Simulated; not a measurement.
# Stack of Mo2NF2 MXene under Ti2N(OH)2 MXene, unshifted in a perpendicular field, part 2 of 3

Aim: how the stack of Mo2NF2 MXene under Ti2N(OH)2 MXene, unshifted screens a field along its normal, and what the field does to its bands. A positive field points along +c.

Plane-wave DFT, PBE-D3(BJ), built-in PAW.

So far. Step 2 (Relaxation): The lattice constant a goes from 2.991 to 2.884 Å.

**3. Single point, field 0, start network**

A sawtooth potential applies the field, turning back in the middle of the vacuum. With the dipole correction the typed value is the field outside the slab. The induced dipole is small, so the SCF threshold is tight.

The cell differs from the one that the last finished run ended in (c 57.823 → 32.158 Å).

input.yaml

```yaml
crystal:
  lattice:
    - [2.8843600221, 0.0, 0.0]
    - [-1.442180011, 2.4979290528, 0.0]
    - [0.0, 0.0, 32.1583720408]
  atoms:
    - { symbol: F, position: [0.3333333333, 0.6666666667, 0.2798649132] }
    - { symbol: Mo, position: [0.6666666667, 0.3333333333, 0.3262412443] }
    - { symbol: "N", position: [0.0, 0.0, 0.3701117919] }
    - { symbol: Mo, position: [0.3333333333, 0.6666666667, 0.4122416144] }
    - { symbol: F, position: [0.6666666667, 0.3333333333, 0.4631404138] }
    - { symbol: H, position: [0.3333333333, 0.6666666667, 0.5080936097] }
    - { symbol: O, position: [0.3333333333, 0.6666666667, 0.538471633] }
    - { symbol: Ti, position: [0.6666666667, 0.3333333333, 0.5773328988] }
    - { symbol: "N", position: [0.0, 0.0, 0.6132861188] }
    - { symbol: Ti, position: [0.3333333333, 0.6666666667, 0.6492645337] }
    - { symbol: O, position: [0.6666666667, 0.3333333333, 0.6897939866] }
    - { symbol: H, position: [0.6666666667, 0.3333333333, 0.7201350868] }
kpoints:
  mp_grid: { grid: [18, 18, 1] }
  band_path:
    path: [[0, 0, 0], [0.5, 0, 0], [0.33333333, 0.33333333, 0], [0, 0, 0]]
    npoints: 16
hamiltonian:
  xc: pbe
  dispersion: d3bj
scf:
  occupations: { method: fermi_dirac, width: 0.05 }
  convergence: { dr2_threshold: 1.0e-10 }
efield:
  axis: 3
  dipole_correction: true
  ramp_position: 0.97
  ramp_width: 0.06
  amplitude: 0
output:
  dos: { projected: true, e_range: [-6, 5] }
  bader: true
  write_potential: true
  write_density: true
  volumetric_format: npy
  elf: true
```

Run with:

```bash
$ dft run input.yaml --threads 4 --pin off --max-ram 6144MiB --backend cpu --events-out ev --progress --plain --runs-dir out
```

Numbers of over 12 decimals in the logs are rounded to 6 here.

What it wrote:

```text
[...]
Crystal: 12 atoms, lattice volume = 231.699 Å³
Basis set: ecut = 420 eV, 4535 PW (Γ)
Bands: 57, of which v1, the nominal top of the filled ones, is band 45 counted from 1 (44 counted from 0)
Symmetry: 6 space group operations
[...]
k-points: 37 of 324 (time reversal used)
[...]
SCF iter   1: F=—  HF=-18471.532098 eV  |F-HF|=—  |Δ(HF+E_count)|=         —  Δρ=9.51e-3  dr2=1.97e0  ethr=1.77e-3  p=0.140 e·Å  D=1.10e-1 V/Å  ΔV_dip=-3.52 eV  dr2_dipole=2.21e-1  V_vac-E_F(+/−)=1.62/5.14 eV  ⟨swp⟩=7.7  Hψ=9217  notcnv=0  defer=8
efield: sawtooth ramp at fractional position 0.9700 (set: `efield.ramp_position`, or a place that a band, a saddle search or an elastic batch's reference lends), width 0.0600; the density the first Hamiltonian is built on has a dipole p = 0.140 e·Å; the dipole correction subtracts the counter field D = 1.10e-1 V/Å, which shifts the + side's vacuum level by -3.52 eV against the − side's; the planar-averaged density in the ramp window peaks in size at 3.3e-5 e/Å³
[...]
SCF iter   2: F=—  HF=-18471.493710 eV  |F-HF|=—  |Δ(HF+E_count)|=   3.84e-2  Δρ=3.75e-3  dr2=1.09e-1  ethr=1.77e-3  p=0.150 e·Å  D=1.17e-1 V/Å  ΔV_dip=-3.78 eV  dr2_dipole=2.16e-3  V_vac-E_F(+/−)=1.97/5.75 eV  ⟨swp⟩=2.0  Hψ=2753  notcnv=0  defer=42
[...]
SCF iter  14: F=-18471.487898 eV  HF=-18471.487898 eV  |F-HF|=1.16e-10  |Δ(HF+E_count)|=  4.87e-10  Δρ=9.17e-8  dr2=2.73e-11  ethr=1.00e-12  p=0.134 e·Å  D=1.05e-1 V/Å  ΔV_dip=-3.37 eV  dr2_dipole=2.36e-12  V_vac-E_F(+/−)=2.26/5.62 eV  ⟨swp⟩=10.5  Hψ=6222  notcnv=0
SCF 1 converged in 14 iterations: F = -18471.487898 eV  dr2 = 2.73e-11
[...]
NSCF: frozen V_eff on 49 k-points
efield: sawtooth ramp at fractional position 0.9700 (kept from the solve that this one continues, or follows in the run), width 0.0600; the density the first Hamiltonian is built on has a dipole p = 0.134 e·Å; the dipole correction subtracts the counter field D = 1.05e-1 V/Å, which shifts the + side's vacuum level by -3.37 eV against the − side's; the planar-averaged density in the ramp window peaks in size at 6.5e-6 e/Å³
[...]
SCF converged after 14 iterations
Free energy (F): -18471.487898 eV
[...]
Internal energy: -18471.454794 eV  (E = F + TS)
E sigma→0 (E₀):  -18471.471346 eV
Entropy (-TS):   -0.033104 eV (-2.759 meV/atom)
Fermi energy:    4.929204 eV
Dipole field:    D = 0.104641 V/Å  (p = 0.133987 e·Å, saw-weighted, corrected)
Work function:   Φ+ = 2.2568 eV   Φ− = 5.6221 eV
Levels:          The Fermi level and band energies are counted from a zero that moves with the ramp; work functions are not
[...]
--- Band table (eV; the first three rows and the last of 37) ---
  k-point 0: bands = [... 41 lower, 3.4349, 3.4349, 4.0443, 4.2940, 4.6740, 4.6740, 4.7786, 4.7786, ... 8 higher]
  k-point 1: bands = [... 41 lower, 3.2974, 3.5114, 4.0822, 4.3444, 4.5922, 4.6699, 4.7411, 4.7799, ... 8 higher]
  k-point 2: bands = [... 41 lower, 3.0263, 3.7402, 4.0769, 4.3546, 4.4580, 4.4978, 4.8252, 4.9270, ... 8 higher]
  k-point 36: bands = [... 41 lower, 4.3145, 4.4105, 4.5582, 5.3471, 5.4337, 5.5643, 5.6775, 5.7316, ... 8 higher]
--- Bader charges: 12 sites ---
  site symbol  charge [e]  shift [e]
     0      F     -0.6717     0.0004
     1     Mo      1.3692     0.0005
     2      N     -1.4118     0.0000
     3     Mo      1.2758     0.0003
     4      F     -0.7445     0.0004
     5      H      0.6228     0.0025
     6      O     -1.2680     0.0022
     7     Ti      1.7389     0.0016
     8      N     -1.8206     0.0026
     9     Ti      1.6878     0.0013
    10      O     -1.2691     0.0016
    11      H      0.4912     0.0016
  estimated error of the sums over rays = 5.4e-4 e
```

Wall time 40 s (4 threads of Intel Xeon Platinum 8488C (Sapphire Rapids), shared host); peak memory 1 GiB; 2.6 min of CPU time.

Numbers from this step:

| Property | Result |
| --- | --- |
| energy at zero smearing | -18471.4713 eV |
| work function, upper face | 2.257 eV |
| work function, lower face | 5.622 eV |
| dipole along the normal | 0.1340 e·Å |
| step between the vacuum levels | -3.365 eV |

Running mean over a fixed 2.5 Å (it still follows the layers) of the planar mean; the ramp of the sawtooth is left out. Table of electron's electrostatic potential energy less the Fermi level by z:

```csv
z (Å),electron's electrostatic potential energy less the Fermi level (eV)
4,5.62
5,5.62
6,5.62
7,5.50
8,2.34
9,-4.27
10,-13.0
11,-14.4
12,-13.1
13,-14.0
14,-11.9
15,-3.48
16,-1.89
17,-4.66
18,-9.86
19,-11.9
20,-12.4
21,-11.1
22,-7.64
23,-2.85
24,0.357
25,1.72
26,2.11
27,2.22
28,2.25
```

The density of states has structure finer than the step of the table below, so its rows give means over 0.2 eV, whole bins alone (the curve runs from -6 to 1.36 eV). Peaks (eV: height): -5.97: 25.0, -5.81: 21.6, -5.31: 9.56, -0.84: 5.63, -0.57: 9.37, 0.97: 15.7, 1.20: 11.8.

Table of density of states by energy, zero at the Fermi level; means over each step:

```csv
energy (eV),density of states (states/eV a cell)
-5.8,14.3
-5.6,6.52
-5.4,6.70
-5.2,7.29
-5.0,6.21
-4.8,3.29
-4.6,2.96
-4.4,1.84
-4.2,1.14
-4.0,1.16
-3.8,1.07
-3.6,0.730
-3.4,0.800
-3.2,1.19
-3.0,1.67
-2.8,1.20
-2.6,1.31
-2.4,1.19
-2.2,1.65
-2.0,2.61
-1.8,3.79
-1.6,3.73
-1.4,2.92
-1.2,3.51
-1.0,2.99
-0.8,2.94
-0.6,4.73
-0.4,4.74
-0.2,4.12
0.0,4.10
0.2,3.72
0.4,4.30
0.6,5.56
0.8,8.55
1.0,10.8
1.2,8.34
```

Projected DOS per atom over height of the atomic layer and energy from the Fermi level. Layers: F Mo N Mo F H O Ti N Ti O H from below.

Ten even steps from '_' (0.00 states/eV) to '@' (2.93 states/eV), each cell a mean:
```
__++__++______**__**____
__%%__%%______++__++____
__==__++______::__::____
__--__--______..__::____
__--__--______::__::____
__++..++______..__..____
__::__::______..__..____
__--__--______..__..____
__--__--______..__..____
__--__==______..__..____
__..__..______..__..____
________________________
__..__..________________
__..__..________________
__..__..________________
________________________
________________________
____________::__::__..__
____--______::__..__..__
____::______##..::..**__
____::______++..==..==__
**..==::##__==--@@--##__
```
Columns: height of the atomic layer (Å) from 9 to 23.2 (not evenly spaced); rows upwards: energy from the Fermi level (eV) from -5.96 to 1.33.

The electronic bands at the labelled points (eV, zero at the Fermi level):

```csv
point,band 42,band 43,band 44,band 45,band 46,band 47,band 48,band 49
Γ,-1.49,-1.49,-0.88,-0.64,-0.26,-0.26,-0.15,-0.15
halfway,-1.73,-1.63,-0.80,-0.32,-0.02,0.26,0.51,0.79
M,-2.69,-1.93,0.75,0.98,1.23,1.76,2.02,2.07
halfway,-1.49,-1.45,0.45,0.78,1.03,1.09,1.25,1.35
K,-0.61,-0.52,-0.37,0.42,0.50,0.64,0.75,0.80
halfway,-2.16,-1.26,-1.03,-0.63,-0.52,0.65,0.87,1.03
Γ,-1.49,-1.49,-0.88,-0.64,-0.26,-0.26,-0.15,-0.15
```

Valence density in the ca plane at fractional y = 0.333, with atoms of Mo and F and Ti and O and H within 0.2 Å of it. It is the smooth field of the valence electrons, not physical close to the nuclei.

Ten steps, logarithmic in the rise over the least value, from '0' (0 e/Å³) to '9' (11 e/Å³), each cell a mean:
```
55310012246653322223554210000000000000000000
89631001368974222235786531000000000000000000
99731001379985221236887641000000000000000000
88631011268874222235776431000000000000000000
44310112235643332223453210000000000000000000
21100123322233433432221100000000000000000000
11001123332234444432111000000000000000000000
22100123322333333332221100000000000000000000
```
Columns run along c (16.0 Å, from fractional 0.46 to 0.95 of the cell), rows up along a (2.9 Å). Atoms in or near the plane, at fractional coordinates: F at (0.46, 0.67), Ti at (0.58, 0.67), O at (0.69, 0.67), H at (0.72, 0.67).

Electrostatic potential energy in the ca plane at fractional y = 0.333, with atoms of Mo and F and Ti and O and H within 0.2 Å of it. With pseudopotentials it is smooth inside the atoms' cores, unlike the true potential.

Values in eV, 5 rows by 16 columns, each cell a mean:
```
-12   7   6 -15 -20   2   1 -12  -3   5   8   8   8   8   9   9
-34   6   5 -24 -29   2   3 -32 -34   2   8   8   8   8   9   9
-12   7   6 -15 -20   2   1 -12  -3   5   8   8   8   8   9   9
  7   7   6   1   0   0  -9   4   7   7   8   8   8   8   9   9
  7   7   6   1   0   0  -9   4   7   7   8   8   8   8   9   9
```
Columns run along c (16.0 Å, from fractional 0.46 to 0.95 of the cell; values clipped at the 3rd and 97th percentile), rows up along a (2.9 Å). Atoms in or near the plane, at fractional coordinates: F at (0.46, 0.67), Ti at (0.58, 0.67), O at (0.69, 0.67), H at (0.72, 0.67).

ELF in the ca plane at fractional y = 0.333, with atoms of Mo and F and Ti and O and H within 0.2 Å of it. It is the smooth field of the valence electrons, not physical close to the nuclei.

Values, 5 rows by 16 columns, each cell a mean:
```
0.58 0.38 0.21 0.25 0.40 0.73 0.11 0.17 0.41 0.32 0.24 0.25 0.78 0.65 0.17 0.13
0.60 0.57 0.12 0.29 0.53 0.69 0.20 0.06 0.38 0.39 0.19 0.38 0.55 0.94 0.33 0.13
0.58 0.38 0.21 0.25 0.40 0.73 0.11 0.17 0.41 0.32 0.24 0.25 0.78 0.65 0.17 0.13
0.23 0.33 0.47 0.36 0.16 0.16 0.12 0.60 0.21 0.42 0.36 0.18 0.25 0.09 0.04 0.14
0.23 0.33 0.47 0.36 0.16 0.16 0.12 0.60 0.21 0.42 0.36 0.17 0.25 0.09 0.04 0.14
```
Columns run along c (16.0 Å, from fractional 0.31 to 0.81 of the cell), rows up along a (2.9 Å). Atoms in or near the plane, at fractional coordinates: Mo at (0.33, 0.67), F at (0.46, 0.67), Ti at (0.58, 0.67), O at (0.69, 0.67), H at (0.72, 0.67).

The work function of the upper face is 2.26 eV.

**4. Atoms held, field 0.05 V/Å**

Changes to input.yaml since step 3:

```diff
@@ -34,6 +34,4 @@
   ramp_width: 0.06
-  amplitude: 0
+  amplitude: 0.05
 output:
-  dos: { projected: true, e_range: [-6, 5] }
-  bader: true
   write_potential: true
@@ -41,2 +39 @@
   volumetric_format: npy
-  elf: true
```

What it wrote:

```text
[...]
Crystal: 12 atoms, lattice volume = 231.699 Å³
Basis set: ecut = 420 eV, 4535 PW (Γ)
Bands: 57, of which v1, the nominal top of the filled ones, is band 45 counted from 1 (44 counted from 0)
Symmetry: 6 space group operations
[...]
k-points: 37 of 324 (time reversal used)
[...]
k-point 0: bands = [... 41 lower, 3.4682, 3.4682, 4.0782, 4.3271, 4.7077, 4.7077, 4.8122, 4.8122, ... 8 higher]
  k-point 1: bands = [... 41 lower, 3.3307, 3.5448, 4.1161, 4.3775, 4.6262, 4.7034, 4.7748, 4.8134, ... 8 higher]
  k-point 2: bands = [... 41 lower, 3.0593, 3.7737, 4.1104, 4.3874, 4.4916, 4.5318, 4.8586, 4.9607, ... 8 higher]
  k-point 36: bands = [... 41 lower, 4.3485, 4.4427, 4.5905, 5.3803, 5.4669, 5.5981, 5.7099, 5.7654, ... 8 higher]
[key lines of the parts left out:]
SCF converged after 19 iterations
Free energy (F): -18471.495462 eV
Fermi energy:    4.963308 eV
Dipole field:    D = 0.131640 V/Å  (p = 0.168558 e·Å, saw-weighted, corrected)
```

The job ended after 24 s (4 threads; peak memory 0.97 GiB).

The dipole is 0.169 e·Å, 0.0346 e·Å from its value without field.

**5. Atoms held, field -0.05 V/Å**

Changes to input.yaml since step 4:

```diff
@@ -34,3 +34,3 @@
   ramp_width: 0.06
-  amplitude: 0.05
+  amplitude: -0.05
 output:
```

What it wrote:

```text
[...]
Crystal: 12 atoms, lattice volume = 231.699 Å³
Basis set: ecut = 420 eV, 4535 PW (Γ)
Bands: 57, of which v1, the nominal top of the filled ones, is band 45 counted from 1 (44 counted from 0)
Symmetry: 6 space group operations
[...]
k-points: 37 of 324 (time reversal used)
[...]
k-point 0: bands = [... 41 lower, 3.4007, 3.4007, 4.0096, 4.2602, 4.6394, 4.6394, 4.7442, 4.7442, ... 8 higher]
  k-point 1: bands = [... 41 lower, 3.2634, 3.4772, 4.0476, 4.3105, 4.5574, 4.6356, 4.7066, 4.7456, ... 8 higher]
  k-point 2: bands = [... 41 lower, 2.9925, 3.7059, 4.0425, 4.3209, 4.4236, 4.4630, 4.7910, 4.8925, ... 8 higher]
  k-point 36: bands = [... 41 lower, 4.2796, 4.3775, 4.5250, 5.3130, 5.3996, 5.5298, 5.6442, 5.6971, ... 8 higher]
[key lines of the parts left out:]
SCF converged after 18 iterations
Free energy (F): -18471.482067 eV
Fermi energy:    4.894272 eV
Dipole field:    D = 0.077503 V/Å  (p = 0.099239 e·Å, saw-weighted, corrected)
```

Wall time 24 s (4 threads); peak memory 0.98 GiB.

The dipole is 0.0992 e·Å, -0.0347 e·Å from its value without field.

**6. Atoms held, field 0.1 V/Å**

Changes to input.yaml since step 5:

```diff
@@ -32,5 +32,5 @@
   dipole_correction: true
-  ramp_position: 0.97
-  ramp_width: 0.06
-  amplitude: -0.05
+  ramp_position: 0.9381
+  ramp_width: 0.1157
+  amplitude: 0.1
 output:
```

What it wrote:

```text
[...]
Crystal: 12 atoms, lattice volume = 231.699 Å³
Basis set: ecut = 420 eV, 4535 PW (Γ)
Bands: 57, of which v1, the nominal top of the filled ones, is band 45 counted from 1 (44 counted from 0)
Symmetry: 6 space group operations
[...]
k-points: 37 of 324 (time reversal used)
[...]
k-point 0: bands = [... 41 lower, 3.4931, 3.4931, 4.1037, 4.3516, 4.7329, 4.7329, 4.8373, 4.8373, ... 8 higher]
  k-point 1: bands = [... 41 lower, 3.3554, 3.5697, 4.1415, 4.4021, 4.6517, 4.7284, 4.8000, 4.8385, ... 8 higher]
  k-point 2: bands = [... 41 lower, 3.0839, 3.7987, 4.1355, 4.4118, 4.5168, 4.5573, 4.8835, 4.9858, ... 8 higher]
  k-point 36: bands = [... 41 lower, 4.3740, 4.4664, 4.6144, 5.4051, 5.4916, 5.6233, 5.7339, 5.7907, ... 8 higher]
[key lines of the parts left out:]
SCF converged after 18 iterations
Free energy (F): -18471.504750 eV
Fermi energy:    4.988960 eV
Dipole field:    D = 0.158517 V/Å  (p = 0.202973 e·Å, saw-weighted, corrected)
```

The job ended after 24 s (4 threads; peak memory 0.97 GiB).

The dipole is 0.203 e·Å, 0.0690 e·Å from its value without field.

**7. Single point, field 0.2 V/Å**

Changes to input.yaml since step 6:

```diff
@@ -34,3 +34,3 @@
   ramp_width: 0.1157
-  amplitude: 0.1
+  amplitude: 0.2
 output:
```

What it wrote:

```text
[...]
Crystal: 12 atoms, lattice volume = 231.699 Å³
Basis set: ecut = 420 eV, 4535 PW (Γ)
Bands: 57, of which v1, the nominal top of the filled ones, is band 45 counted from 1 (44 counted from 0)
Symmetry: 6 space group operations
[...]
k-points: 37 of 324 (time reversal used)
[...]
k-point 0: bands = [... 41 lower, 3.5613, 3.5613, 4.1735, 4.4192, 4.8019, 4.8019, 4.9061, 4.9061, ... 8 higher]
  k-point 1: bands = [... 41 lower, 3.4234, 3.6380, 4.2111, 4.4697, 4.7211, 4.7970, 4.8689, 4.9071, ... 8 higher]
  k-point 2: bands = [... 41 lower, 3.1515, 3.8672, 4.2044, 4.4790, 4.5856, 4.6271, 4.9519, 5.0547, ... 8 higher]
  k-point 36: bands = [... 41 lower, 4.4436, 4.5323, 4.6806, 5.4731, 5.5595, 5.6924, 5.8004, 5.8597, ... 8 higher]
[key lines of the parts left out:]
SCF converged after 18 iterations
Free energy (F): -18471.528465 eV
Fermi energy:    5.058730 eV
Dipole field:    D = 0.211818 V/Å  (p = 0.271222 e·Å, saw-weighted, corrected)
```

Elapsed: 23 s, on 4 threads; peak memory 0.97 GiB; 90 s of CPU time.

The dipole is 0.271 e·Å, 0.137 e·Å from its value without field.

**8. Atoms held, field 0.3 V/Å**

Changes to input.yaml since step 7:

```diff
@@ -32,6 +32,8 @@
   dipole_correction: true
-  ramp_position: 0.9381
-  ramp_width: 0.1157
-  amplitude: 0.2
+  ramp_position: 0.9359
+  ramp_width: 0.1201
+  amplitude: 0.3
 output:
+  dos: { projected: true, e_range: [-6, 5] }
+  bader: true
   write_potential: true
@@ -39 +41,2 @@
   volumetric_format: npy
+  elf: true
```

What it wrote:

```text
[...]
Crystal: 12 atoms, lattice volume = 231.699 Å³
Basis set: ecut = 420 eV, 4535 PW (Γ)
Bands: 57, of which v1, the nominal top of the filled ones, is band 45 counted from 1 (44 counted from 0)
Symmetry: 6 space group operations
[...]
k-points: 37 of 324 (time reversal used)
[...]
0      F     -0.6788     0.0004
     1     Mo      1.3637     0.0005
     2      N     -1.4109     0.0000
     3     Mo      1.2756     0.0003
     4      F     -0.7445     0.0004
     5      H      0.6228     0.0025
     6      O     -1.2680     0.0022
     7     Ti      1.7390     0.0016
     8      N     -1.8205     0.0026
     9     Ti      1.6849     0.0013
    10      O     -1.2668     0.0015
    11      H      0.5035     0.0015
  estimated error of the sums over rays = 5.4e-4 e
[key lines of the parts left out:]
SCF converged after 16 iterations
Free energy (F): -18471.558970 eV
Fermi energy:    5.124321 eV
Dipole field:    D = 0.264553 V/Å  (p = 0.338746 e·Å, saw-weighted, corrected)
```

The job ended after 44 s (4 threads; peak memory 1 GiB; 2.9 min of CPU time).

The dipole is 0.339 e·Å, 0.205 e·Å from its value without field.

**9. Response, atoms held**

This step: plane-wave DFT, PBE-D3(BJ), built-in PAW; response to a field along the normal, atoms held.

The dipoles give the slope, and the difference of two potentials shows where the field is screened.

Numbers from this step:

- equivalent conductor thickness p/(ε₀AE): 17.37 Å
- distance between the outer atoms: 14.16 Å

Dipole of the cell against applied field:

```csv
applied field (V/Å),dipole of the cell (e·Å)
-0.050,0.0992
0.000,0.134
0.050,0.169
0.100,0.203
0.200,0.271
0.300,0.339
```

Local field over the applied field, running mean. From the potentials at -0.05 and 0.05 V/Å; running mean over 2.5 Å. Table of local field over applied field by z:

```csv
z (Å),local field over applied field
4.5,1.00
5.0,1.000
5.5,0.999
6.0,0.996
6.5,0.985
7.0,0.950
7.5,0.861
8.0,0.728
8.5,0.573
9.0,0.420
9.5,0.266
10.0,0.153
10.5,0.0830
11.0,0.0391
11.5,0.00544
12.0,-0.00345
12.5,-0.00131
13.0,0.00195
13.5,0.00296
14.0,0.00121
14.5,-0.00136
15.0,-0.00172
15.5,-0.00121
16.0,-0.00121
16.5,-0.00117
17.0,-3.5e-4
17.5,1.4e-4
18.0,-5.6e-4
18.5,4.4e-4
19.0,0.00226
19.5,0.00201
20.0,-0.0138
20.5,-0.0357
21.0,-0.0532
21.5,-0.0804
22.0,-0.115
22.5,-0.148
23.0,-0.157
23.5,-0.131
24.0,-0.0481
24.5,0.0889
25.0,0.275
25.5,0.469
26.0,0.638
26.5,0.767
27.0,0.857
27.5,0.915
```

The induced electron density oscillates, so the rows of the table below give means over windows of 1 Å about each position, cut where the curve ends. Its maxima inside the range that stand out by 2 % of the span (Å: e/Å³ per V/Å): 8.5: 0.00368, 9.1: 0.00211, 10.3: 0.00172, 13.3: 1.8e-4, 18.6: 1.3e-4, 21.0: 0.00143, 22.2: 0.00143, 23.1: 0.00135. Its minima: 8.9: 0.00165, 9.7: -1.9e-4, 11.8: -2.1e-4, 18.0: -4.6e-5, 19.4: -1.6e-4, 21.7: -9.8e-4, 22.5: -4.0e-4, 24.7: -0.00275.

Electrons, planar mean, per unit field. Induced electron density against z; means over each step:

```csv
z (Å),induced electron density (e/Å³ per V/Å)
5,1.2e-6
6,1.8e-5
7,2.6e-4
8,0.00220
9,0.00192
10,8.4e-4
11,4.1e-4
12,-1.7e-4
13,5.2e-5
14,1.8e-6
15,1.7e-6
16,1.6e-6
17,-5.6e-6
18,-7.0e-6
19,-1.8e-5
20,-8.0e-6
21,7.0e-4
22,4.9e-5
23,6.8e-4
24,-0.00163
25,-0.00261
26,-0.00164
27,-6.8e-4
```

By hand: between -0.05 and 0.05 V/Å the dipole changes by 0.06932 e·Å, a slope of 0.6932 e·Å²/V. A perfect conductor of thickness t has p = ε₀AEt, so t = 180.95 × 0.6932 / 7.205 = 17.41 Å (e/ε₀ = 180.95 V·Å, A in Å²).

The induced dipole is that of a conductor 17.37 Å thick.

(Part 2 of 3 ends here.)

[Logs are printed without paths, hosts, clocks, repeated set-up lines and the standing remarks that a program may print on its own settings, such as how far it seeks lower states.]

[Hosts, paths, dates, database ids (printed as entryN), source tags and the programs' standing remarks are cut or masked in the printed files.]

[Maps of the electrostatic potential energy from the program leave out the sawtooth potential of an applied field or a dipole correction, so their vacuum need not be flat; planar profiles and work functions include it.]
